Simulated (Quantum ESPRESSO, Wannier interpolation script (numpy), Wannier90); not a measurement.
# 1T CrI2 monolayer: intrinsic Hall effects, part 2 of 2

Wanted: a Wannier model of 1T CrI2 monolayer with spin–orbit coupling, checked against the run, and its Hall response.

Quantum ESPRESSO and Wannier90; PBE with U = 3.5 eV on Cr, plane waves, spinors with spin–orbit coupling; Wannier interpolation.

So far. Step 3 (Relaxation): Over 13 geometries the lattice constant goes from 4.098 to 4.153 Å and the thickness between the outer atoms from 3.36 to 3.31 Å; the total force ends at 4.0e-4 eV/Å. Step 4 (SCF on spinors): The run ends ferromagnetic, in the typed pattern.

## Step 11: Sums over the zone

The Berry curvature peaks sharply where spin–orbit coupling splits states near the Fermi energy, so the sum is repeated on finer meshes, and a temperature smooths the occupation step.

A script takes Wannier90's subspace and gauge as they are, with no iterations of its own, and reads the exact spin matrices. Pairs of states closer than 0.02 eV are damped in the spin and orbital sums (the key broadening serves the optics alone). Meshes are rounded to multiples of the Wannier mesh, and the results are averaged over the point group, which imposes its zeros and equalities. The cell holds 16.2 Å along the normal, vacuum included. Logs give S/cm of that cell; tables and results give the sheet's conductance, and components with a current or field along the normal have no meaning. The axis is that of the majority spin, which the programs print as a positive magnetization.

Input file berry.in:

```
seed = w
model = wannier90
reduce_mesh = true
fermi_energy = -0.55360
temperature = 100
threads = 4
electrons = 20
moments = -0.000 0.000 3.935  0.000 -0.000 -0.110  0.000 -0.000 -0.110
meshes = 44 44 1  96 96 1  144 144 1
outer_window = -14.08 15.88
frozen_window = -14.08 2.45
broadening = 0.2
plane = -0.5 -0.5 -0.0  1 0 0  0 1 0
plane_points = 61
node_window = 0.2
node_mesh = 14
filled_bands = 20
```

On the command line:

```console
> python berry.py berry.in
```

Run time: 6 s. Hardware: 4 threads of Arm Neoverse V1, shared host; peak memory 0.14 GiB; 13 s of CPU time.

Counting electrons on the dense mesh moves the Fermi energy by +103 meV from the typed one; the mesh and smearing of the self-consistent run and the miss of the model all enter. All sums of the script use the moved value.

The model follows the run's bands within 1.5 eV of the Fermi energy to 18 meV r.m.s. and 75 meV at worst, inside the 50 and 400 meV that were set as limits.

On the meshes from coarse to fine the Hall conductance at 100 K reads -0.019, -0.020 and -0.020 e²/h. The value is small.

On the meshes from coarse to fine the spin Hall component z:xy at 100 K reads 0.019, 0.019 and 0.019 (hbar/e) e²/h. The value is small.

Hybrid Wannier centre against k along the second vector; 7 of 20 lines; values in fraction of the first vector:

| k along the second vector | 1 | 2 | 3 | 4 | 5 | 6 | 7 |
| --- | --- | --- | --- | --- | --- | --- | --- |
| 0.000 | 0 | 0 | 0.24 | 0.299 | 0.302 | 0.317 | 0.333 |
| 0.050 | 0 | 0.01 | 0.238 | 0.3 | 0.308 | 0.318 | 0.333 |
| 0.100 | 0 | 0.013 | 0.243 | 0.299 | 0.314 | 0.318 | 0.333 |
| 0.150 | 0 | 0.01 | 0.249 | 0.299 | 0.315 | 0.318 | 0.333 |
| 0.200 | 0 | 0.005 | 0.255 | 0.298 | 0.313 | 0.317 | 0.333 |
| 0.250 | 0 | 0.001 | 0.261 | 0.298 | 0.307 | 0.317 | 0.333 |
| 0.300 | 0 | 0 | 0.266 | 0.297 | 0.303 | 0.317 | 0.333 |
| 0.350 | 0 | 0 | 0.266 | 0.295 | 0.303 | 0.318 | 0.333 |
| 0.400 | 0 | 0 | 0.263 | 0.297 | 0.305 | 0.317 | 0.333 |
| 0.450 | 0 | 0 | 0.258 | 0.302 | 0.307 | 0.317 | 0.333 |
| 0.500 | 0 | 0.254 | 0.306 | 0.308 | 0.317 | 0.333 | 0.334 |
| 0.550 | 0 | 0.003 | 0.25 | 0.307 | 0.311 | 0.316 | 0.333 |
| 0.600 | 0 | 0.004 | 0.248 | 0.306 | 0.315 | 0.316 | 0.333 |
| 0.650 | 0.001 | 0.005 | 0.247 | 0.305 | 0.316 | 0.318 | 0.333 |
| 0.700 | 0.001 | 0.004 | 0.249 | 0.304 | 0.316 | 0.319 | 0.333 |
| 0.750 | 0.001 | 0.001 | 0.252 | 0.303 | 0.315 | 0.318 | 0.333 |
| 0.800 | 0.001 | 0.001 | 0.258 | 0.303 | 0.311 | 0.316 | 0.333 |
| 0.850 | 0 | 0.001 | 0.265 | 0.299 | 0.303 | 0.315 | 0.333 |
| 0.900 | 0 | 0.001 | 0.268 | 0.285 | 0.303 | 0.316 | 0.333 |
| 0.950 | 0 | 0 | 0.254 | 0.29 | 0.302 | 0.317 | 0.333 |
| 1.000 | 0 | 0 | 0.24 | 0.299 | 0.302 | 0.317 | 0.333 |

The flow of the hybrid Wannier centres of the lowest 20 bands gives Chern number 0; the Fermi energy cuts bands, so no quantised response follows.

T = 100 K, mesh [144, 144, 1]. Table of anomalous Hall conductivity, xy by shift of the Fermi energy, zero at the neutral filling:

shift of the Fermi energy (eV), anomalous Hall conductivity, xy (e²/h) and a bar from the least value:
```
    -1.50      0.250 ##############################
    -1.40     -0.122 ######
    -1.35     -0.206 
    -1.25     -0.106 #######
    -1.20     -0.048 ##########
    -1.10      0.000 ##############
    -1.00      0.000 ##############
    -0.95      0.000 ##############
    -0.85     -0.026 ############
    -0.75     -0.017 ############
    -0.70     -0.068 #########
    -0.60     -0.107 #######
    -0.55     -0.129 #####
    -0.45     -0.162 ###
    -0.35     -0.173 ##
    -0.30     -0.172 ##
    -0.20     -0.154 ###
    -0.10     -0.110 ######
    -0.05     -0.074 #########
     0.00     -0.020 ############
     0.05      0.155 ########################
     0.10      0.241 #############################
     0.20      0.026 ###############
     0.30      0.000 ##############
     0.35      0.000 ##############
     0.45      0.000 ##############
     0.55      0.000 ##############
     0.60      0.000 ##############
     0.70      0.000 ##############
     0.75      0.000 ##############
     0.85      0.000 ##############
     0.95      0.000 ##############
     1.00      0.000 ##############
     1.10      0.000 ##############
     1.20      0.000 ##############
     1.25      0.000 ##############
     1.35      0.000 ##############
     1.40      0.000 ##############
     1.50      0.000 ##############
```

T = 100 K, mesh [144, 144, 1]. Spin Hall conductivity, z:xy against shift of the Fermi energy, zero at the neutral filling:

| shift of the Fermi energy (eV) | spin Hall conductivity, z:xy ((hbar/e) e²/h) |
| --- | --- |
| -1.50 | 0.561 |
| -1.40 | 0.441 |
| -1.30 | 0.192 |
| -1.20 | 0.036 |
| -1.10 | 0.007 |
| -1.00 | 0.007 |
| -0.90 | 0.009 |
| -0.80 | 0.018 |
| -0.65 | 0.057 |
| -0.55 | 0.078 |
| -0.45 | 0.095 |
| -0.35 | 0.099 |
| -0.25 | 0.094 |
| -0.15 | 0.079 |
| -0.05 | 0.046 |
| 0.00 | 0.019 |
| 0.05 | -0.068 |
| 0.15 | -0.041 |
| 0.25 | -0.001 |
| 0.35 | -0.002 |
| 0.45 | -0.002 |
| 0.55 | -0.002 |
| 0.65 | -0.002 |
| 0.80 | -0.002 |
| 0.90 | -0.002 |
| 1.00 | -0.002 |
| 1.10 | -0.002 |
| 1.20 | -0.002 |
| 1.30 | -0.002 |
| 1.40 | -0.002 |
| 1.50 | -0.002 |

Sign(Ω) log10(1 + |Ω|/Å²), Ω along z of the filled states over k along [1.0, 0.0, 0.0] and k along [0.0, 1.0, 0.0].

Ten even steps from '_' (-1.11) to '@' (0.81), each cell a mean:
```
**++==========++==========++****++========++++++========++**
++++++==========++++========++++++========++******++========
==============++******++==================++########++======
==============**##%%%%##++================++####%%####**====
==============++##%%@@@@##**++============++**####%%####++==
++==++++****++**##%%@@@@@@##**++++**++++++++++****####****++
====++**##%%%%######%%@@@@%%######%%%%##**++++==++++++++++==
======**##%%@@@@%%######%%%%####%%@@@@@@%%**++==============
======++**%%@@@@@@@@##==------++%%@@@@@@%%##++==============
==========**##%%@@@@%%--________==##@@@@%%##**==========++==
++++========++**######--__..**--__::**####**++========++++**
**++++========++**####**::__--**..__--######**++========++++
==++==========**##%%@@@@##==________--%%@@@@%%##**==========
==============++##%%@@@@@@%%++------==##@@@@@@@@%%**++======
==============++**%%@@@@@@%%####%%%%######%%@@@@%%##**======
==++++++++++==++++**##%%%%######%%@@@@%%######%%%%##**++====
++****####****++++++++++**++++**##@@@@@@%%##**++****++++==++
==++####%%####**++============++**##@@@@%%##++==============
====**####%%####++================++##%%%%##**==============
======++########++==================++******++==============
========++******++========++++++========++++==========++++++
**++========++++++========++****++==========++==========++**
```
Columns: k along [1.0, 0.0, 0.0] from -0.5 to 0.5; rows upwards: k along [0.0, 1.0, 0.0] from -0.5 to 0.5.

## Step 12: Spin Hall conductivity by postw90

postw90 gives one component by its own formula, as a check of size and sign.

Input file w.win:

```
(the same file with)
berry = true
berry_task = shc
shc_method = qiao
berry_kmesh = 44 44 1
shc_alpha = 1
shc_beta = 2
shc_gamma = 3
kubo_adpt_smr = false
kubo_smr_fixed_en_width = 0.02
fermi_energy_min = -1.5536
fermi_energy_max = 0.4464
fermi_energy_step = 0.1
```

On the command line:

```console
> OMP_NUM_THREADS=1 mpirun -n 4 postw90.x w > shc.out
```

T = 0 K, mesh [44, 44, 1]. The spin Hall conductivity, z:xy by shift of the Fermi energy, zero at the Fermi energy typed for the model:

| shift of the Fermi energy (eV) | spin Hall conductivity, z:xy ((hbar/e) e²/h) |
| --- | --- |
| -1.000 | 0.004 |
| -0.900 | 0.004 |
| -0.800 | 0.004 |
| -0.700 | 0.017 |
| -0.600 | 0.046 |
| -0.500 | 0.064 |
| -0.400 | 0.087 |
| -0.300 | 0.096 |
| -0.200 | 0.096 |
| -0.100 | 0.086 |
| 0.000 | 0.061 |
| 0.100 | 0.022 |
| 0.200 | -0.122 |
| 0.300 | -0.014 |
| 0.400 | -0.005 |
| 0.500 | -0.005 |
| 0.600 | -0.005 |
| 0.700 | -0.005 |
| 0.800 | -0.005 |
| 0.900 | -0.005 |
| 1.000 | -0.005 |

The scan is centred on the Fermi energy typed for the model. At zero temperature and on this coarse mesh it is a rough check: at zero shift it gives 0.061 against 0.019 from the script's dense sum, whose Fermi energy is moved by +103 meV.

## Step 13: Results

```yaml
state: ferromagnetic
anomalous_hall_conductivity_at_100_k_sigma_xy: -0.02 e²/h
anomalous_nernst_conductivity_at_100_k: -0.19 nA/K, in doubt
spin_hall_conductivity_z_xy_spin_current_field_at_100_k: 0.019 (hbar/e) e²/h
wannier_functions: 28, miss along the path 18 meV r.m.s. near the Fermi energy
index_from_the_hybrid_centres: Chern number 0
```

At 100 K the intrinsic Hall conductivity of the sheet is -0.02 e²/h. The spin Hall conductivity z:xy is 0.019 (hbar/e) e²/h. The flow of the hybrid Wannier centres of the lowest 20 bands gives Chern number 0; the Fermi energy cuts bands, so no quantised response follows. In doubt: the Nernst value (not checked against a second model). A shift of the Fermi energy by ±0.1 eV moves the largest component between -0.11 and 0.241 e²/h, so doping, disorder or another functional can change it much. The curvature on the map reaches about 15 Å². In the results only the spin Hall component with the spin along the moments is given; where spin–orbit splittings are small, it also hangs on the damping of close pairs (0.02 eV here). Only the intrinsic part is computed; wherever there are carriers, scattering adds side-jump and skew parts of either sign. The typed magnetic state was kept; it was not shown to be the lowest, and a real sample may order otherwise.

[Logs and program files are shortened in this print: banners, set-up blocks, solver, clock and traceback lines can be left out without a mark of their own.]

[Logs are printed without paths, hosts, clocks, repeated set-up lines and the standing remarks that a program may print on its own settings, such as how far it seeks lower states.]

[Hosts, paths, dates, database ids (printed as entryN), source tags and the programs' standing remarks are cut or masked in the printed files.]

[Where a cell is said to come from a database of computed structures, the database is the Materials Project.]

[Lattice constants of own cells that a recipe calls measured were typed without a cited source.]

[This study's Quantum ESPRESSO runs used version 7.5.]
